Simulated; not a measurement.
# Simulated STM of Pd(100)-(2x1) missing row

What would an STM show on Pd(100)-(2x1) missing row at several biases?

Program: an electronic-structure code. Level of theory: plane-wave DFT, PBE-D3(BJ), built-in PAW, in the first sound run; inputs show where later runs differ. Results are calculated unless marked as measured.

## 1. Starting point

The cell holds 7 atoms: 7 Pd. Its edges and angles: a = 5.501 Å, b = 2.751 Å, c = 22.835 Å, α = 90.0°, β = 90.0°, γ = 90.0°. Vacuum lies along c.

## 2. Relaxation

The structure is relaxed first, because levels and dipoles at a surface follow the positions of the outer atoms.

The input, input.yaml:

```yaml
crystal:
  lattice:
    - [5.5012907576, 0.0, 0.0]
    - [0.0, 2.7506453788, 0.0]
    - [0.0, 0.0, 22.835]
  atoms:
    - { symbol: Pd, position: [0.25, 0.5, 0.3722356032] }
    - { symbol: Pd, position: [0.75, 0.5, 0.3722356032] }
    - { symbol: Pd, position: [0.0, 0.0, 0.4574118677] }
    - { symbol: Pd, position: [0.5, 0.0, 0.4574118677] }
    - { symbol: Pd, position: [0.25, 0.5, 0.5425881323] }
    - { symbol: Pd, position: [0.75, 0.5, 0.5425881323] }
    - { symbol: Pd, position: [0.0, 0.0, 0.6277643968] }
kpoints:
  mp_grid: { grid: [5, 10, 1] }
hamiltonian:
  xc: pbe
  dispersion: d3bj
scf:
  occupations: { method: fermi_dirac, width: 0.1 }
  convergence: { dr2_threshold: 1.0e-08 }
efield:
  axis: 3
  dipole_correction: true
  ramp_position: 0.97
  ramp_width: 0.06
relax:
  f_tol: 0.015
  max_steps: 90
  constraints: [{ sites: [0, 1, 2, 3] }]
output:
  write_potential: true
  write_density: true
  volumetric_format: npy
```

Run with:

```sh
dft run input.yaml --threads 2 --pin off --max-ram 3072MiB --backend cpu --events-out ev --progress --plain --runs-dir out
```

Numbers of over 12 decimals in the logs are rounded to 6 here.

Output:

```text
Engine: dft, aarch64-unknown-linux-gnu
Pseudopotentials: kind: paw
Pseudopotential: Pd, paw, valence charge 18, recommended cutoff 420 eV (normal), Pd.paw
Functional definition: PBE
  parameter kappa = 0.804
  parameter beta = 0.066725
  exchange = pbe_x(kappa = kappa, mu = beta*pi^2/3)
  correlation = pbe_c(beta = beta)
Crystal: 7 atoms, lattice volume = 345.542 Å³
Basis set: ecut = 420 eV, 6775 PW (Γ), exchange–correlation on 80×40×320 points (8 copies of the dense FFT grid, shifted against one another)
Bands: 76, of which v1, the nominal top of the filled ones, is band 63 counted from 1 (62 counted from 0)
Symmetry: 4 space group operations
Space group: Pmm2 (ITA 25), of the structure as read, at distance tolerance 7.0e-5 Å
k-points: 18 of 50
Non-local potential: Pd, projectors of the file, l = 0: 2, l = 1: 2, l = 2: 2, l = 3: 1
PAW form: soft (Blöchl's): semilocal exchange-correlation on the pseudo side does not see the compensation charge
PAW one-centre angular grid: Pd, 590 points (default); XC on 64 Gauss nodes
Initial density: superposition of atomic densities (neutral atoms: chi_scale 0, normalization atom), corrected by the library's trained network
Initial wavefunctions: pseudopotential atomic-orbital guess
Functional: x = pbe(κ = 0.804, μ = 0.219515), c = pbe(β = 0.066725)
SCF iter   1: F=—  HF=-48810.020701 eV  |F-HF|=—  |Δ(HF+E_count)|=         —  Δρ=7.35e-3  dr2=9.17e-1  ethr=1.77e-3  p=0.026 e·Å  D=1.38e-2 V/Å  ΔV_dip=-0.31 eV  dr2_dipole=2.89e-7  V_vac-E_F(+/−)=4.48/4.80 eV  ⟨swp⟩=8.0  Hψ=6003  notcnv=0  defer=22
efield: sawtooth ramp at fractional position 0.9700 (set: `efield.ramp_position`, or a place that a band, a saddle search or an elastic batch's reference lends), width 0.0600; the density the first Hamiltonian is built on has a dipole p = 0.026 e·Å; the dipole correction subtracts the counter field D = 1.38e-2 V/Å, which shifts the + side's vacuum level by -0.31 eV against the − side's; the planar-averaged density in the ramp window peaks in size at 9.8e-6 e/Å³
preconditioner: auto → LDOS  [metal: Δε(μ)=0.004 eV  Ē_g=6.401 eV  σ=0.100 eV  W_gap=0.01  n_scr=58 (ndim 8)  ℏωp=16.7 eV  f_vac=0.631  D(μ)=14.23/eV (n_scr^D=128)  β→1.0]
SCF iter   2: F=—  HF=-48810.008736 eV  |F-HF|=—  |Δ(HF+E_count)|=   1.20e-2  Δρ=6.34e-3  dr2=1.81e-1  ethr=7.28e-4  p=0.037 e·Å  D=1.92e-2 V/Å  ΔV_dip=-0.44 eV  dr2_dipole=5.92e-5  V_vac-E_F(+/−)=4.67/5.11 eV  ⟨swp⟩=3.2  Hψ=2061  notcnv=0  defer=50
SCF iter   3: F=—  HF=-48809.985711 eV  |F-HF|=—  |Δ(HF+E_count)|=   2.30e-2  Δρ=2.73e-3  dr2=9.88e-2  ethr=1.44e-4  p=0.032 e·Å  D=1.66e-2 V/Å  ΔV_dip=-0.38 eV  dr2_dipole=2.85e-4  V_vac-E_F(+/−)=4.65/5.03 eV  ⟨swp⟩=2.0  Hψ=2086  notcnv=0  defer=50
SCF iter   4: F=—  HF=-48809.982433 eV  |F-HF|=—  |Δ(HF+E_count)|=   3.28e-3  Δρ=9.40e-4  dr2=6.22e-3  ethr=7.84e-5  p=0.032 e·Å  D=1.70e-2 V/Å  ΔV_dip=-0.39 eV  dr2_dipole=4.95e-4  V_vac-E_F(+/−)=4.69/5.08 eV  ⟨swp⟩=1.2  Hψ=1322  notcnv=0  defer=50
SCF iter   5: F=—  HF=-48809.982785 eV  |F-HF|=—  |Δ(HF+E_count)|=   3.52e-4  Δρ=3.88e-4  dr2=8.42e-4  ethr=4.94e-6  p=0.033 e·Å  D=1.73e-2 V/Å  ΔV_dip=-0.40 eV  dr2_dipole=8.42e-5  V_vac-E_F(+/−)=4.70/5.09 eV  ⟨swp⟩=2.0  Hψ=1959  notcnv=0  defer=50
SCF iter   6: F=—  HF=-48809.983003 eV  |F-HF|=—  |Δ(HF+E_count)|=   2.18e-4  Δρ=1.56e-4  dr2=2.01e-4  ethr=6.68e-7  p=0.033 e·Å  D=1.73e-2 V/Å  ΔV_dip=-0.39 eV  dr2_dipole=2.36e-5  V_vac-E_F(+/−)=4.69/5.09 eV  ⟨swp⟩=2.0  Hψ=1584  notcnv=0  defer=50
SCF iter   7: F=—  HF=-48809.983009 eV  |F-HF|=—  |Δ(HF+E_count)|=   5.66e-6  Δρ=8.76e-5  dr2=5.32e-5  ethr=1.60e-7  p=0.033 e·Å  D=1.74e-2 V/Å  ΔV_dip=-0.40 eV  dr2_dipole=3.36e-8  V_vac-E_F(+/−)=4.69/5.09 eV  ⟨swp⟩=1.5  Hψ=1365  notcnv=0  defer=50
SCF iter   8: F=—  HF=-48809.983090 eV  |F-HF|=—  |Δ(HF+E_count)|=   8.12e-5  Δρ=3.82e-5  dr2=1.30e-5  ethr=4.22e-8  p=0.033 e·Å  D=1.74e-2 V/Å  ΔV_dip=-0.40 eV  dr2_dipole=4.34e-7  V_vac-E_F(+/−)=4.69/5.09 eV  ⟨swp⟩=1.7  Hψ=1421  notcnv=0  defer=50
SCF iter   9: F=—  HF=-48809.983089 eV  |F-HF|=—  |Δ(HF+E_count)|=   1.59e-6  Δρ=1.46e-5  dr2=2.01e-6  ethr=1.03e-8  p=0.033 e·Å  D=1.74e-2 V/Å  ΔV_dip=-0.40 eV  dr2_dipole=1.05e-7  V_vac-E_F(+/−)=4.69/5.08 eV  ⟨swp⟩=1.9  Hψ=1596  notcnv=0  defer=50
SCF iter  10: F=—  HF=-48809.982904 eV  |F-HF|=—  |Δ(HF+E_count)|=   1.85e-4  Δρ=5.25e-6  dr2=3.21e-7  ethr=1.59e-9  p=0.033 e·Å  D=1.74e-2 V/Å  ΔV_dip=-0.40 eV  dr2_dipole=4.37e-8  V_vac-E_F(+/−)=4.69/5.08 eV  ⟨swp⟩=2.0  Hψ=1972  notcnv=0  defer=50
SCF iter  11: F=—  HF=-48809.982904 eV  |F-HF|=—  |Δ(HF+E_count)|=   2.16e-7  Δρ=1.92e-6  dr2=1.81e-8  ethr=2.55e-10  p=0.033 e·Å  D=1.74e-2 V/Å  ΔV_dip=-0.40 eV  dr2_dipole=9.40e-12  V_vac-E_F(+/−)=4.69/5.08 eV  ⟨swp⟩=2.1  Hψ=1906  notcnv=0  defer=50
SCF iter  12: F=-48809.982904 eV  HF=-48809.982904 eV  |F-HF|=1.17e-8  |Δ(HF+E_count)|=   7.13e-8  Δρ=8.37e-7  dr2=4.57e-9  ethr=7.94e-12  p=0.033 e·Å  D=1.74e-2 V/Å  ΔV_dip=-0.40 eV  dr2_dipole=1.07e-12  V_vac-E_F(+/−)=4.69/5.08 eV  ⟨swp⟩=9.2  Hψ=8899  notcnv=0
SCF 1 converged in 12 iterations: F = -48809.982904 eV  dr2 = 4.57e-9
  greatest PAW one-centre occupation: 0.999 electrons in one spin orbital (limit 2), on the Pd atom at site 6 (counted from 0), in its partial waves of l = 0
relax step   1: F+E_penalty+E_count = -48809.98290406 eV  Δ(F+E_penalty+E_count) = +0.000e0 eV  max|allowed force component| = 5.535e-1 eV/Å  Δτ_max = 0.0000 Å  (12 SCF iters, accepted)
Initial density: handed on by an earlier stage of this run
Initial wavefunctions: those handed on with the density
iter 1 solved again at ethr=2.52e-3 eV; its pass at ethr=3.10e-3 eV (dr2=3.18e0 eV) is discarded
SCF iter   1: F=—  HF=-48810.111678 eV  |F-HF|=—  |Δ(HF+E_count)|=         —  Δρ=1.40e-2  dr2=2.83e0  ethr=2.52e-3  p=0.033 e·Å  D=1.74e-2 V/Å  ΔV_dip=-0.40 eV  dr2_dipole=6.77e-1  V_vac-E_F(+/−)=4.63/5.03 eV  ⟨swp⟩=1.0  Hψ=4731  notcnv=0  defer=47
efield: sawtooth ramp at fractional position 0.9700 (set: `efield.ramp_position`, or a place that a band, a saddle search or an elastic batch's reference lends), width 0.0600; the density the first Hamiltonian is built on has a dipole p = 0.033 e·Å; the dipole correction subtracts the counter field D = 1.74e-2 V/Å, which shifts the + side's vacuum level by -0.40 eV against the − side's; the planar-averaged density in the ramp window peaks in size at 4.9e-6 e/Å³
preconditioner: auto → LDOS  [metal: Δε(μ)=0.011 eV  Ē_g=6.581 eV  σ=0.100 eV  W_gap=0.03  n_scr=58 (ndim 8)  ℏωp=16.7 eV  f_vac=0.634  D(μ)=13.90/eV (n_scr^D=124)  β→1.0]
[...]
SCF iter  13: F=-48810.031998 eV  HF=-48810.031998 eV  |F-HF|=5.08e-9  |Δ(HF+E_count)|=   3.85e-8  Δρ=8.06e-7  dr2=6.59e-9  ethr=7.94e-12  p=0.030 e·Å  D=1.60e-2 V/Å  ΔV_dip=-0.36 eV  dr2_dipole=7.03e-10  V_vac-E_F(+/−)=4.72/5.09 eV  ⟨swp⟩=9.1  Hψ=8771  notcnv=0
SCF 2 converged in 13 iterations: F = -48810.031998 eV  dr2 = 6.59e-9
relax step   2: F+E_penalty+E_count = -48810.03199825 eV  Δ(F+E_penalty+E_count) = -4.909e-2 eV  max|allowed force component| = 2.731e-1 eV/Å  Δτ_max = 0.1664 Å  (13 SCF iters, accepted)
SCF iter   1: F=—  HF=-48810.040709 eV  |F-HF|=—  |Δ(HF+E_count)|=         —  Δρ=2.57e-3  dr2=8.92e-2  ethr=1.09e-3  p=0.030 e·Å  D=1.60e-2 V/Å  ΔV_dip=-0.36 eV  dr2_dipole=2.01e-2  V_vac-E_F(+/−)=4.73/5.10 eV  ⟨swp⟩=3.2  Hψ=2427  notcnv=0  defer=52
efield: sawtooth ramp at fractional position 0.9700 (set: `efield.ramp_position`, or a place that a band, a saddle search or an elastic batch's reference lends), width 0.0600; the density the first Hamiltonian is built on has a dipole p = 0.030 e·Å; the dipole correction subtracts the counter field D = 1.60e-2 V/Å, which shifts the + side's vacuum level by -0.36 eV against the − side's; the planar-averaged density in the ramp window peaks in size at 4.5e-6 e/Å³
preconditioner: auto → LDOS  [metal: Δε(μ)=0.002 eV  Ē_g=6.583 eV  σ=0.100 eV  W_gap=0.01  n_scr=58 (ndim 8)  ℏωp=16.7 eV  f_vac=0.633  D(μ)=14.17/eV (n_scr^D=124)  β→1.0]
SCF iter   2: F=—  HF=-48810.039330 eV  |F-HF|=—  |Δ(HF+E_count)|=   1.38e-3  Δρ=1.14e-3  dr2=1.28e-2  ethr=7.08e-5  p=0.034 e·Å  D=1.80e-2 V/Å  ΔV_dip=-0.41 eV  dr2_dipole=2.64e-3  V_vac-E_F(+/−)=4.68/5.09 eV  ⟨swp⟩=2.1  Hψ=2161  notcnv=0  defer=51
SCF iter   3: F=—  HF=-48810.038027 eV  |F-HF|=—  |Δ(HF+E_count)|=   1.30e-3  Δρ=6.06e-4  dr2=4.10e-3  ethr=1.01e-5  p=0.031 e·Å  D=1.61e-2 V/Å  ΔV_dip=-0.37 eV  dr2_dipole=5.26e-4  V_vac-E_F(+/−)=4.72/5.09 eV  ⟨swp⟩=2.0  Hψ=2146  notcnv=0  defer=51
SCF iter   4: F=—  HF=-48810.037785 eV  |F-HF|=—  |Δ(HF+E_count)|=   2.42e-4  Δρ=2.54e-4  dr2=3.95e-4  ethr=3.25e-6  p=0.031 e·Å  D=1.63e-2 V/Å  ΔV_dip=-0.37 eV  dr2_dipole=4.11e-7  V_vac-E_F(+/−)=4.71/5.09 eV  ⟨swp⟩=2.0  Hψ=1907  notcnv=0  defer=51
SCF iter   5: F=—  HF=-48810.037775 eV  |F-HF|=—  |Δ(HF+E_count)|=   9.48e-6  Δρ=1.38e-4  dr2=1.45e-4  ethr=3.13e-7  p=0.031 e·Å  D=1.63e-2 V/Å  ΔV_dip=-0.37 eV  dr2_dipole=8.63e-8  V_vac-E_F(+/−)=4.71/5.09 eV  ⟨swp⟩=2.4  Hψ=1954  notcnv=0  defer=51
SCF iter   6: F=—  HF=-48810.037802 eV  |F-HF|=—  |Δ(HF+E_count)|=   2.74e-5  Δρ=7.31e-5  dr2=5.27e-5  ethr=1.15e-7  p=0.031 e·Å  D=1.63e-2 V/Å  ΔV_dip=-0.37 eV  dr2_dipole=1.03e-7  V_vac-E_F(+/−)=4.71/5.09 eV  ⟨swp⟩=1.7  Hψ=1446  notcnv=0  defer=51
SCF iter   7: F=—  HF=-48810.037872 eV  |F-HF|=—  |Δ(HF+E_count)|=   6.98e-5  Δρ=3.11e-5  dr2=1.15e-5  ethr=4.18e-8  p=0.031 e·Å  D=1.63e-2 V/Å  ΔV_dip=-0.37 eV  dr2_dipole=4.73e-7  V_vac-E_F(+/−)=4.71/5.09 eV  ⟨swp⟩=1.2  Hψ=1321  notcnv=0  defer=51
SCF iter   8: F=—  HF=-48810.037850 eV  |F-HF|=—  |Δ(HF+E_count)|=   2.19e-5  Δρ=8.45e-6  dr2=5.77e-7  ethr=9.11e-9  p=0.031 e·Å  D=1.63e-2 V/Å  ΔV_dip=-0.37 eV  dr2_dipole=3.48e-8  V_vac-E_F(+/−)=4.71/5.09 eV  ⟨swp⟩=1.9  Hψ=1527  notcnv=0  defer=51
SCF iter   9: F=—  HF=-48810.037677 eV  |F-HF|=—  |Δ(HF+E_count)|=   1.73e-4  Δρ=2.89e-6  dr2=4.83e-8  ethr=4.58e-10  p=0.031 e·Å  D=1.63e-2 V/Å  ΔV_dip=-0.37 eV  dr2_dipole=2.59e-11  V_vac-E_F(+/−)=4.71/5.09 eV  ⟨swp⟩=2.0  Hψ=1905  notcnv=0  defer=51
SCF iter  10: F=—  HF=-48810.037677 eV  |F-HF|=—  |Δ(HF+E_count)|=   1.11e-7  Δρ=1.68e-6  dr2=1.87e-8  ethr=7.94e-12  p=0.031 e·Å  D=1.63e-2 V/Å  ΔV_dip=-0.37 eV  dr2_dipole=1.38e-10  V_vac-E_F(+/−)=4.71/5.09 eV  ⟨swp⟩=9.2  Hψ=8861  notcnv=0
SCF iter  11: F=-48810.037678 eV  HF=-48810.037678 eV  |F-HF|=9.89e-9  |Δ(HF+E_count)|=   1.92e-8  Δρ=9.36e-7  dr2=7.27e-9  ethr=7.94e-12  p=0.031 e·Å  D=1.63e-2 V/Å  ΔV_dip=-0.37 eV  dr2_dipole=3.15e-12  V_vac-E_F(+/−)=4.71/5.09 eV  ⟨swp⟩=8.1  Hψ=7908  notcnv=0
SCF 3 converged in 11 iterations: F = -48810.037678 eV  dr2 = 7.27e-9
relax step   3: F+E_penalty+E_count = -48810.03767751 eV  Δ(F+E_penalty+E_count) = -5.679e-3 eV  max|allowed force component| = 1.317e-2 eV/Å  Δτ_max = 0.0400 Å  (11 SCF iters, accepted)
NSCF: frozen V_eff on 18 k-points
the band table was solved once a step of the walk had ended and its energy, with any forces and stress, was formed, with the checks that follow a solve (7475 applications of the Hamiltonian). They found nothing against the state; the energy, forces and stress were not computed again (output.eigenvalues in the input reference)
WARN: The output density's exchange-correlation potential varies sharply where the density is thin. Do not read a vacuum level from v_tot or v_xc, or from such a field of the output density. On a cell that repeats whose density bears no net charge and no dipole along the vacuum's axis use v_es (v_loc + v_h of the components); under efield.dipole_correction with no amplitude use v_es + v_field, which holds any externa [...]
SCF converged after 11 iterations
Free energy (F): -48810.037678 eV
Harris-Foulkes:  -48810.037678 eV  (|F-HF|=9.89e-9)
Internal energy: -48809.588487 eV  (E = F + TS)
E sigma→0 (E₀):  -48809.813082 eV
Entropy (-TS):   -0.449190 eV (-64.170 meV/atom)
Fermi energy:    2.487365 eV
Dipole field:    D = 0.016344 V/Å  (p = 0.031210 e·Å, saw-weighted, corrected)
Work function:   Φ+ = 4.7134 eV   Φ− = 5.0866 eV
Levels:          The Fermi level and band energies are counted from a zero that moves with the ramp; work functions are not
--- Per-component energies (eV) ---
  E_band       = -3102.031474
  E_kinetic    = 3595.563819
  E_local      = -189208.622236  (includes V_loc(G=0)·N_el)
  E_nonlocal   = 1524.067245
  E_hartree    = 92385.636178
  E_xc         = -1175.936471
  E_vxc        = -1474.480952  (∫ρ·V_xc dr)
  E_paw        = -26254.583020  (= ΣΔE_a)
  E_vpaw       = -2310.716198  (= ΣTr[D̂ρ^β])
  E_aug_tail   = 0.001541  (compensation charges beyond the density's cutoff)
  E_efield     = 0.000255  (sawtooth field / dipole correction)
  E_vefield    = 0.890696  (∫n·V_field dr)
  E_ewald      = 70327.344268
  E_disp       = -3.060067  (pairwise vdW)
  E_smearing   = -0.449190  (= −TS)
  E_closure    = 0.000000  (closes the sum)
  Σ components = -48810.037678   (vs F -48810.037678, Δ=0.00e0)
--- Forces (eV/Å), atoms counted from 1 ---
  atom   1  Pd    -0.03028559     0.00000000    -0.04954887
  atom   2  Pd     0.03028559     0.00000000    -0.04954887
  atom   3  Pd     0.00000000     0.00000000    -0.01495799
  atom   4  Pd     0.00000000     0.00000000     0.12207922
  atom   5  Pd    -0.01316532     0.00000000    -0.00750821
  atom   6  Pd     0.01316532     0.00000000    -0.00750821
  atom   7  Pd     0.00000000     0.00000000     0.00699415
  max |Σ_I F_I| component: 1.21e-6 eV/Å
--- Band table (eV; the first three rows and the last of 18) ---
  k-point 0: bands = [... 59 lower, 2.1043, 2.1752, 2.2487, 2.4244, 2.5225, 2.5387, 2.6212, 4.0538, ... 9 higher]
  k-point 1: bands = [... 59 lower, 2.0051, 2.1491, 2.1807, 2.3443, 2.3942, 2.6089, 2.6218, 4.5414, ... 9 higher]
  k-point 2: bands = [... 59 lower, 1.8361, 2.0799, 2.2274, 2.3510, 2.4875, 2.6329, 3.3033, 5.3942, ... 9 higher]
  k-point 17: bands = [... 59 lower, 2.3978, 2.5028, 2.5165, 2.6068, 5.5717, 5.6177, 6.0206, 6.2495, ... 9 higher]
--- Relaxed structure (3 steps of the walk, 3 accepted, 0 SCFs on fresh bases) ---
  F+E_penalty+E_count = -48810.03767751 eV   max|allowed force component| = 1.317e-2 eV/Å
  atoms:
    - { symbol: Pd, position: [0.250000, 0.500000, 0.3722356032] }
    - { symbol: Pd, position: [0.750000, 0.500000, 0.3722356032] }
    - { symbol: Pd, position: [0.0, 0.0, 0.457412] }
    - { symbol: Pd, position: [0.500000, 0.0, 0.457412] }
    - { symbol: Pd, position: [0.259026, 0.500000, 0.542983] }
    - { symbol: Pd, position: [0.740974, 0.500000, 0.542983] }
    - { symbol: Pd, position: [0.0, 0.0, 0.622229] }
```

The job ended after 2.3 min (2 threads of Arm Neoverse N1, shared host; peak memory 0.74 GiB).

The steps of the relaxation:

```csv
step,energy less that of the first step (eV),largest force component (eV/Å)
1,0.0000,0.5535
2,-0.0491,0.2731
3,-0.0548,0.0132
```

The run keeps the 4 symmetry operations that it works with, so distortions that break them were not tested.

The atoms that moved most (Å):

```csv
atom,dx,dy,dz,length
Pd7,0.000,0.000,-0.126,0.126
Pd5,0.050,0.000,0.009,0.050
Pd6,-0.050,0.000,0.009,0.050
```

This step gave:

| Quantity | Value |
| --- | --- |
| energy at zero smearing | -48809.8131 eV |
| work function, upper face | 4.713 eV |
| work function, lower face | 5.087 eV |
| dipole along the normal | 0.03121 e·Å |
| step between the vacuum levels | -0.3732 eV |

The relaxation took 3 steps and lowered the energy by 0.055 eV; the largest force on the free atoms ends at 0.013 eV/Å.

The work function of the upper face is 4.71 eV.

(Continued in part 2 of 3.)

[Logs are printed without paths, hosts, clocks, repeated set-up lines and the standing remarks that a program may print on its own settings, such as how far it seeks lower states.]

[Hosts, paths, dates, database ids (printed as entryN), source tags and the programs' standing remarks are cut or masked in the printed files.]
